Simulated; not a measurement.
# Mg on Zr(0001): change of the work function, part 2 of 4

How does Mg on the fcc site change the work function of Zr(0001) as the layer fills?

Plane-wave DFT, PBE, built-in PAW.

So far, work function, upper face (eV): step 2 (the clean slab) 4.17.

## 3. Adsorbate added, k-mesh 4×4×1, coverage 0.111 ML

System of this step: Mg/Zr(0001). The cell holds 37 atoms: 36 Zr and 1 Mg. Cell: a = 9.690 Å, b = 9.690 Å, c = 28.352 Å, α = 90.0°, β = 90.0°, γ = 60.0°. Vacuum lies along c.

The clean slab as it ended is repeated in the plane and the adsorbate is set on one face; the cell's size fixes the coverage, and the k-mesh shrinks with it to keep the sampling density about even. Adsorbate and upper layers relax, since the dipole depends on the height.

Contents of input.yaml:

```yaml
crystal:
  lattice:
    - [9.69, 0.0, 0.0]
    - [4.845, 8.3917861626, 0.0]
    - [0.0, 0.0, 28.3522142783]
  atoms:
    - { symbol: Zr, position: [0.2222222222, 0.2222222222, 0.3174355241] }
    - { symbol: Zr, position: [0.0, 0.0, 0.4081760559] }
    - { symbol: Zr, position: [0.2222222222, 0.2222222222, 0.5024284473] }
    - { symbol: Zr, position: [0.0, 0.0, 0.5884765869] }
    - { symbol: Zr, position: [0.2222222222, 0.5555555556, 0.3174355241] }
    - { symbol: Zr, position: [0.0, 0.3333333333, 0.4081760559] }
    - { symbol: Zr, position: [0.2222222222, 0.5555555556, 0.5024284473] }
    - { symbol: Zr, position: [0.0, 0.3333333333, 0.5884765869] }
    - { symbol: Zr, position: [0.2222222222, 0.8888888889, 0.3174355241] }
    - { symbol: Zr, position: [0.0, 0.6666666667, 0.4081760559] }
    - { symbol: Zr, position: [0.2222222222, 0.8888888889, 0.5024284473] }
    - { symbol: Zr, position: [0.0, 0.6666666667, 0.5884765869] }
    - { symbol: Zr, position: [0.5555555556, 0.2222222222, 0.3174355241] }
    - { symbol: Zr, position: [0.3333333333, 0.0, 0.4081760559] }
    - { symbol: Zr, position: [0.5555555556, 0.2222222222, 0.5024284473] }
    - { symbol: Zr, position: [0.3333333333, 0.0, 0.5884765869] }
    - { symbol: Zr, position: [0.5555555556, 0.5555555556, 0.3174355241] }
    - { symbol: Zr, position: [0.3333333333, 0.3333333333, 0.4081760559] }
    - { symbol: Zr, position: [0.5555555556, 0.5555555556, 0.5024284473] }
    - { symbol: Zr, position: [0.3333333333, 0.3333333333, 0.5884765869] }
    - { symbol: Zr, position: [0.5555555556, 0.8888888889, 0.3174355241] }
    - { symbol: Zr, position: [0.3333333333, 0.6666666667, 0.4081760559] }
    - { symbol: Zr, position: [0.5555555556, 0.8888888889, 0.5024284473] }
    - { symbol: Zr, position: [0.3333333333, 0.6666666667, 0.5884765869] }
    - { symbol: Zr, position: [0.8888888889, 0.2222222222, 0.3174355241] }
    - { symbol: Zr, position: [0.6666666667, 0.0, 0.4081760559] }
    - { symbol: Zr, position: [0.8888888889, 0.2222222222, 0.5024284473] }
    - { symbol: Zr, position: [0.6666666667, 0.0, 0.5884765869] }
    - { symbol: Zr, position: [0.8888888889, 0.5555555556, 0.3174355241] }
    - { symbol: Zr, position: [0.6666666667, 0.3333333333, 0.4081760559] }
    - { symbol: Zr, position: [0.8888888889, 0.5555555556, 0.5024284473] }
    - { symbol: Zr, position: [0.6666666667, 0.3333333333, 0.5884765869] }
    - { symbol: Zr, position: [0.8888888889, 0.8888888889, 0.3174355241] }
    - { symbol: Zr, position: [0.6666666667, 0.6666666667, 0.4081760559] }
    - { symbol: Zr, position: [0.8888888889, 0.8888888889, 0.5024284473] }
    - { symbol: Zr, position: [0.6666666667, 0.6666666667, 0.5884765869] }
    - { symbol: Mg, position: [0.1111111111, 0.1111111111, 0.6825644759] }
kpoints:
  mp_grid: { grid: [4, 4, 1] }
hamiltonian:
  xc: pbe
scf:
  occupations: { method: fermi_dirac, width: 0.1 }
  convergence: { dr2_threshold: 1.0e-08 }
efield:
  axis: 3
  dipole_correction: true
  ramp_position: 0.97
  ramp_width: 0.06
relax:
  f_tol: 0.02
  max_steps: 60
  constraints:
    - { sites: [0, 1, 4, 5, 8, 9, 12, 13, 16, 17, 20, 21, 24, 25, 28, 29, 32, 33] }
output:
  write_potential: true
  write_density: true
  volumetric_format: npy
```

Run with:

```
$ dft run input.yaml --threads 4 --pin off --max-ram 16384MiB --backend cpu --events-out ev --progress --plain --runs-dir out
```

Numbers of over 12 decimals in the logs are rounded to 6 here.

The log of the run:

```text
[...]
Crystal: 37 atoms, lattice volume = 2305.500 Å³
Basis set: ecut = 420 eV, 44987 PW (Γ), exchange–correlation on 144×144×384 points (8 copies of the dense FFT grid, shifted against one another)
Bands: 266, of which v1, the nominal top of the filled ones, is band 221 counted from 1 (220 counted from 0)
Symmetry: 6 space group operations
[...]
k-points: 4 of 16 (time reversal used)
[...]
SCF iter   1: F=—  HF=-152526.194207 eV  |F-HF|=—  |Δ(HF+E_count)|=         —  Δρ=4.28e-3  dr2=4.02e0  ethr=1.77e-3  p=0.223 e·Å  D=1.75e-2 V/Å  ΔV_dip=-0.50 eV  dr2_dipole=1.22e-1  V_vac-E_F(+/−)=3.61/4.11 eV  ⟨swp⟩=9.8  Hψ=5035  notcnv=0
[...]
SCF iter  10: F=-152526.115764 eV  HF=-152526.115764 eV  |F-HF|=4.28e-9  |Δ(HF+E_count)|=   4.64e-8  Δρ=2.35e-7  dr2=4.14e-9  ethr=2.26e-12  p=0.255 e·Å  D=2.00e-2 V/Å  ΔV_dip=-0.57 eV  dr2_dipole=3.94e-11  V_vac-E_F(+/−)=3.61/4.18 eV  ⟨swp⟩=11.8  Hψ=10214  notcnv=0
SCF 1 converged in 10 iterations: F = -152526.115764 eV  dr2 = 4.14e-9
[...]
relax step   1: F+E_penalty+E_count = -152526.11576381 eV  Δ(F+E_penalty+E_count) = +0.000e0 eV  max|allowed force component| = 4.974e-1 eV/Å  Δτ_max = 0.0000 Å  (10 SCF iters, accepted)
[...]
SCF iter  10: F=-152526.186597 eV  HF=-152526.186597 eV  |F-HF|=1.05e-9  |Δ(HF+E_count)|=   1.35e-8  Δρ=2.03e-7  dr2=2.23e-9  ethr=2.26e-12  p=0.242 e·Å  D=1.90e-2 V/Å  ΔV_dip=-0.54 eV  dr2_dipole=4.05e-11  V_vac-E_F(+/−)=3.64/4.18 eV  ⟨swp⟩=10.8  Hψ=6724  notcnv=0
SCF 2 converged in 10 iterations: F = -152526.186597 eV  dr2 = 2.23e-9
relax step   2: F+E_penalty+E_count = -152526.18659717 eV  Δ(F+E_penalty+E_count) = -7.083e-2 eV  max|allowed force component| = 3.340e-1 eV/Å  Δτ_max = 0.1136 Å  (10 SCF iters, accepted)
SCF iter   1: F=—  HF=-152526.215200 eV  |F-HF|=—  |Δ(HF+E_count)|=         —  Δρ=8.46e-4  dr2=1.34e-1  ethr=9.82e-4  p=0.242 e·Å  D=1.90e-2 V/Å  ΔV_dip=-0.54 eV  dr2_dipole=1.06e-2  V_vac-E_F(+/−)=3.65/4.19 eV  ⟨swp⟩=4.0  Hψ=1952  notcnv=0
[...]
SCF iter   9: F=-152526.213272 eV  HF=-152526.213272 eV  |F-HF|=1.31e-8  |Δ(HF+E_count)|=   9.01e-8  Δρ=3.40e-7  dr2=5.80e-9  ethr=2.26e-12  p=0.222 e·Å  D=1.74e-2 V/Å  ΔV_dip=-0.49 eV  dr2_dipole=8.47e-10  V_vac-E_F(+/−)=3.69/4.18 eV  ⟨swp⟩=9.5  Hψ=8866  notcnv=0
SCF 3 converged in 9 iterations: F = -152526.213272 eV  dr2 = 5.80e-9
relax step   3: F+E_penalty+E_count = -152526.21327233 eV  Δ(F+E_penalty+E_count) = -2.668e-2 eV  max|allowed force component| = 1.545e-1 eV/Å  Δτ_max = 0.1705 Å  (9 SCF iters, accepted)
SCF iter   1: F=—  HF=-152526.218161 eV  |F-HF|=—  |Δ(HF+E_count)|=         —  Δρ=3.46e-4  dr2=2.42e-2  ethr=1.89e-5  p=0.222 e·Å  D=1.74e-2 V/Å  ΔV_dip=-0.49 eV  dr2_dipole=5.61e-3  V_vac-E_F(+/−)=3.69/4.18 eV  ⟨swp⟩=2.8  Hψ=2174  notcnv=0
[...]
SCF iter   8: F=-152526.217089 eV  HF=-152526.217089 eV  |F-HF|=1.66e-9  |Δ(HF+E_count)|=   3.04e-8  Δρ=1.81e-7  dr2=2.59e-9  ethr=2.26e-12  p=0.229 e·Å  D=1.80e-2 V/Å  ΔV_dip=-0.51 eV  dr2_dipole=3.32e-11  V_vac-E_F(+/−)=3.67/4.18 eV  ⟨swp⟩=11.5  Hψ=7973  notcnv=0
SCF 4 converged in 8 iterations: F = -152526.217089 eV  dr2 = 2.59e-9
relax step   4: F+E_penalty+E_count = -152526.21708859 eV  Δ(F+E_penalty+E_count) = -3.816e-3 eV  max|allowed force component| = 1.496e-2 eV/Å  Δτ_max = 0.0437 Å  (8 SCF iters, accepted)
NSCF: frozen V_eff on 4 k-points
[...]
SCF converged after 8 iterations
Free energy (F): -152526.217089 eV
[...]
Internal energy: -152524.238130 eV  (E = F + TS)
E sigma→0 (E₀):  -152525.227610 eV
Entropy (-TS):   -1.978958 eV (-53.485 meV/atom)
Fermi energy:    2.774719 eV
Dipole field:    D = 0.018004 V/Å  (p = 0.229394 e·Å, saw-weighted, corrected)
Work function:   Φ+ = 3.6719 eV   Φ− = 4.1823 eV
[...]
--- Forces (eV/Å), atoms counted from 1 ---
  atom   1  Zr    -0.01156685    -0.00667812     0.41835885
  atom   2  Zr    -0.00012733    -0.00007351    -0.48147798
  atom   3  Zr     0.00161799     0.00093415    -0.00012586
  atom   4  Zr    -0.00436200    -0.00251840     0.00662131
  atom   5  Zr    -0.01488427     0.00859343     0.45796587
  atom   6  Zr     0.00000000     0.00014703    -0.48147798
  atom   7  Zr    -0.00227982     0.00131626     0.00723652
  atom   8  Zr    -0.00000000     0.00503680     0.00662131
  atom   9  Zr     0.00000000     0.01335625     0.41835885
  atom  10  Zr     0.04974366    -0.02871952    -0.43233089
  atom  11  Zr     0.00000000    -0.00186830    -0.00012586
  atom  12  Zr    -0.01295443     0.00747925     0.00496620
  atom  13  Zr     0.00000000    -0.01718687     0.45796587
  atom  14  Zr     0.00012733    -0.00007351    -0.48147798
  atom  15  Zr     0.00000000    -0.00263251     0.00723652
  atom  16  Zr     0.00436200    -0.00251840     0.00662131
  atom  17  Zr     0.01488427     0.00859343     0.45796587
  atom  18  Zr     0.01550325     0.00895080    -0.39762983
  atom  19  Zr     0.00227982     0.00131626     0.00723652
  atom  20  Zr    -0.01251001    -0.00722266    -0.00427987
  atom  21  Zr    -0.00666045     0.00384541     0.43184378
  atom  22  Zr    -0.00000000    -0.01790161    -0.39762983
  atom  23  Zr     0.00196726    -0.00113580    -0.00646588
  atom  24  Zr     0.00000000     0.01444531    -0.00427987
  atom  25  Zr     0.01156685    -0.00667812     0.41835885
  atom  26  Zr    -0.00000000     0.05743903    -0.43233089
  atom  27  Zr    -0.00161799     0.00093415    -0.00012586
  atom  28  Zr     0.00000000    -0.01495849     0.00496620
  atom  29  Zr     0.00000000    -0.00769082     0.43184378
  atom  30  Zr    -0.01550325     0.00895080    -0.39762983
  atom  31  Zr     0.00000000     0.00227160    -0.00646588
  atom  32  Zr     0.01251001    -0.00722266    -0.00427987
  atom  33  Zr     0.00666045     0.00384541     0.43184378
  atom  34  Zr    -0.04974366    -0.02871952    -0.43233089
  atom  35  Zr    -0.00196726    -0.00113580    -0.00646588
  atom  36  Zr     0.01295443     0.00747925     0.00496620
  atom  37  Mg    -0.00000000    -0.00000000    -0.01405289
  max |Σ_I F_I| component: 6.19e-6 eV/Å
--- Band table (eV) ---
  k-point 0: bands = [... 217 lower, 2.8252, 2.8461, 2.8461, 2.8729, 2.9015, 2.9031, 2.9043, 2.9043, ... 41 higher]
  k-point 1: bands = [... 217 lower, 2.6702, 2.6742, 2.7357, 2.7406, 2.7626, 2.8198, 2.9277, 2.9294, ... 41 higher]
  k-point 2: bands = [... 217 lower, 2.6579, 2.6719, 2.7532, 2.7866, 2.7992, 2.8088, 2.8253, 2.8376, ... 41 higher]
  k-point 3: bands = [... 217 lower, 2.6239, 2.6913, 2.7118, 2.7302, 2.7537, 2.7865, 2.8099, 2.8232, ... 41 higher]
--- Relaxed structure (4 steps of the walk, 4 accepted, 0 SCFs on fresh bases) ---
  F+E_penalty+E_count = -152526.21708859 eV   max|allowed force component| = 1.496e-2 eV/Å
  atoms:
    - { symbol: Zr, position: [0.222222, 0.222222, 0.3174355241] }
    - { symbol: Zr, position: [1.1111101403313757e-11, 1.1111101403313758e-11, 0.408176] }
    - { symbol: Zr, position: [0.223175, 0.223175, 0.501202] }
    - { symbol: Zr, position: [0.000150662, 0.000150662, 0.586841] }
    - { symbol: Zr, position: [0.222222, 0.555556, 0.3174355241] }
    - { symbol: Zr, position: [1.1111084274872951e-11, 0.333333, 0.408176] }
    - { symbol: Zr, position: [0.221643, 0.555845, 0.503794] }
    - { symbol: Zr, position: [0.000150662, 0.333032, 0.586841] }
    - { symbol: Zr, position: [0.222222, 0.888889, 0.3174355241] }
    - { symbol: Zr, position: [-2.2222279572048365e-11, 0.666667, 0.408176] }
    - { symbol: Zr, position: [0.223175, 0.886983, 0.501202] }
    - { symbol: Zr, position: [-0.00141779, 0.667376, 0.589885] }
    - { symbol: Zr, position: [0.555556, 0.222222, 0.3174355241] }
    - { symbol: Zr, position: [0.333333, 1.1111101403313758e-11, 0.408176] }
    - { symbol: Zr, position: [0.555845, 0.221643, 0.503794] }
    - { symbol: Zr, position: [0.333032, 0.000150662, 0.586841] }
    - { symbol: Zr, position: [0.555556, 0.555556, 0.3174355241] }
    - { symbol: Zr, position: [0.333333, 0.333333, 0.408176] }
    - { symbol: Zr, position: [0.555845, 0.555845, 0.503794] }
    - { symbol: Zr, position: [0.331739, 0.331739, 0.590691] }
    - { symbol: Zr, position: [0.555556, 0.888889, 0.3174355241] }
    - { symbol: Zr, position: [0.333333, 0.666667, 0.408176] }
    - { symbol: Zr, position: [0.559507, 0.886913, 0.501239] }
    - { symbol: Zr, position: [0.331739, 0.669855, 0.590691] }
    - { symbol: Zr, position: [0.888889, 0.222222, 0.3174355241] }
    - { symbol: Zr, position: [0.666667, -2.2222234688031943e-11, 0.408176] }
    - { symbol: Zr, position: [0.886983, 0.223175, 0.501202] }
    - { symbol: Zr, position: [0.667376, -0.00141779, 0.589885] }
    - { symbol: Zr, position: [0.888889, 0.555556, 0.3174355241] }
    - { symbol: Zr, position: [0.666667, 0.333333, 0.408176] }
    - { symbol: Zr, position: [0.886913, 0.559507, 0.501239] }
    - { symbol: Zr, position: [0.669855, 0.331739, 0.590691] }
    - { symbol: Zr, position: [0.888889, 0.888889, 0.3174355241] }
    - { symbol: Zr, position: [0.666667, 0.666667, 0.408176] }
    - { symbol: Zr, position: [0.886913, 0.886913, 0.501239] }
    - { symbol: Zr, position: [0.667376, 0.667376, 0.589885] }
    - { symbol: Mg, position: [0.111111, 0.111111, 0.674082] }
```

Elapsed: 7.7 min, on 4 threads of Arm Neoverse V2, shared host; peak memory 9.9 GiB.

Relaxation path:

| step | energy less that of the first step (eV) | largest force component (eV/Å) |
| --- | --- | --- |
| 1 | 0.0000 | 0.4974 |
| 2 | -0.0708 | 0.3340 |
| 3 | -0.0975 | 0.1545 |
| 4 | -0.1013 | 0.0150 |

Forces are held to the 6 operations that the run works with; a distortion that breaks them can't arise in this run.

The atoms that moved most (Å):

| atom | dx | dy | dz | length |
| --- | --- | --- | --- | --- |
| Mg37 | 0.000 | 0.000 | -0.240 | 0.240 |
| Zr24 | 0.000 | 0.027 | 0.063 | 0.068 |
| Zr20 | -0.023 | -0.013 | 0.063 | 0.068 |
| Zr32 | 0.023 | -0.013 | 0.063 | 0.068 |
| Zr31 | 0.000 | 0.033 | -0.034 | 0.047 |
| Zr23 | 0.029 | -0.017 | -0.034 | 0.047 |
| Zr35 | -0.029 | -0.017 | -0.034 | 0.047 |
| Zr8 | 0.000 | -0.003 | -0.046 | 0.046 |

The relaxed structure:

```xyz
37
Lattice="9.6900 0.0000 0.0000 4.8450 8.3918 0.0000 0.0000 0.0000 28.3522" Properties=species:S:1:pos:R:3
Zr    3.2300    1.8648    9.0000
Zr    0.0000    0.0000   11.5727
Zr    3.2439    1.8728   14.2102
Zr    0.0022    0.0013   16.6382
Zr    4.8450    4.6621    9.0000
Zr    1.6150    2.7973   11.5727
Zr    4.8408    4.6645   14.2837
Zr    1.6150    2.7947   16.6382
Zr    6.4600    7.4594    9.0000
Zr    3.2300    5.5945   11.5727
Zr    6.4600    7.4434   14.2102
Zr    3.2197    5.6005   16.7245
Zr    6.4600    1.8648    9.0000
Zr    3.2300    0.0000   11.5727
Zr    6.4600    1.8600   14.2837
Zr    3.2278    0.0013   16.6382
Zr    8.0750    4.6621    9.0000
Zr    4.8450    2.7973   11.5727
Zr    8.0792    4.6645   14.2837
Zr    4.8218    2.7839   16.7474
Zr    9.6900    7.4594    9.0000
Zr    6.4600    5.5945   11.5727
Zr    9.7187    7.4428   14.2112
Zr    6.4600    5.6213   16.7474
Zr    9.6900    1.8648    9.0000
Zr    6.4600    0.0000   11.5727
Zr    9.6761    1.8728   14.2102
Zr    6.4600   -0.0119   16.7245
Zr   11.3050    4.6621    9.0000
Zr    8.0750    2.7973   11.5727
Zr   11.3050    4.6953   14.2112
Zr    8.0982    2.7839   16.7474
Zr   12.9200    7.4594    9.0000
Zr    9.6900    5.5945   11.5727
Zr   12.8913    7.4428   14.2112
Zr    9.7003    5.6005   16.7245
Mg    1.6150    0.9324   19.1117
```

This step gave:

```yaml
energy_at_zero_smearing: -152525.2276 eV
work_function_upper_face: 3.672 eV
work_function_lower_face: 4.182 eV
dipole_along_the_normal: 0.2294 e·Å
step_between_the_vacuum_levels: -0.5105 eV
```

Running mean over 2.573 Å of the planar mean; the ramp of the sawtooth is left out. Table of electron's electrostatic potential energy less the Fermi level by z:

| z (Å) | electron's electrostatic potential energy less the Fermi level (eV) |
| --- | --- |
| 3.5 | 4.18 |
| 4.0 | 4.18 |
| 4.5 | 4.17 |
| 5.0 | 4.15 |
| 5.5 | 4.09 |
| 6.0 | 3.92 |
| 6.5 | 3.44 |
| 7.0 | 2.13 |
| 7.5 | -1.00 |
| 8.0 | -5.12 |
| 8.5 | -7.73 |
| 9.0 | -8.45 |
| 9.5 | -8.42 |
| 10.0 | -8.32 |
| 10.5 | -8.28 |
| 11.0 | -8.29 |
| 11.5 | -8.28 |
| 12.0 | -8.17 |
| 12.5 | -7.83 |
| 13.0 | -7.68 |
| 13.5 | -7.96 |
| 14.0 | -8.26 |
| 14.5 | -8.48 |
| 15.0 | -8.88 |
| 15.5 | -9.13 |
| 16.0 | -8.89 |
| 16.5 | -8.60 |
| 17.0 | -8.20 |
| 17.5 | -6.59 |
| 18.0 | -3.18 |
| 18.5 | 0.346 |
| 19.0 | 2.13 |
| 19.5 | 2.75 |
| 20.0 | 3.02 |
| 20.5 | 3.32 |
| 21.0 | 3.54 |
| 21.5 | 3.62 |
| 22.0 | 3.66 |
| 22.5 | 3.67 |
| 23.0 | 3.67 |
| 23.5 | 3.67 |
| 24.0 | 3.67 |
| 24.5 | 3.67 |
| 25.0 | 3.67 |

The relaxation took 4 steps and lowered the energy by 0.10 eV; the largest force on the free atoms ends at 0.015 eV/Å.

The covered face has 3.67 eV, -0.49 eV against the clean one; the bare back face has moved by +0.00 eV, a measure of how thin the slab is.

(Part 2 of 4 ends here.)

[Logs are printed without paths, hosts, clocks, repeated set-up lines and the standing remarks that a program may print on its own settings, such as how far it seeks lower states.]

[Hosts, paths, dates, database ids (printed as entryN), source tags and the programs' standing remarks are cut or masked in the printed files.]

[Maps of the electrostatic potential energy from the program leave out the sawtooth potential of an applied field or a dipole correction, so their vacuum need not be flat; planar profiles and work functions include it.]
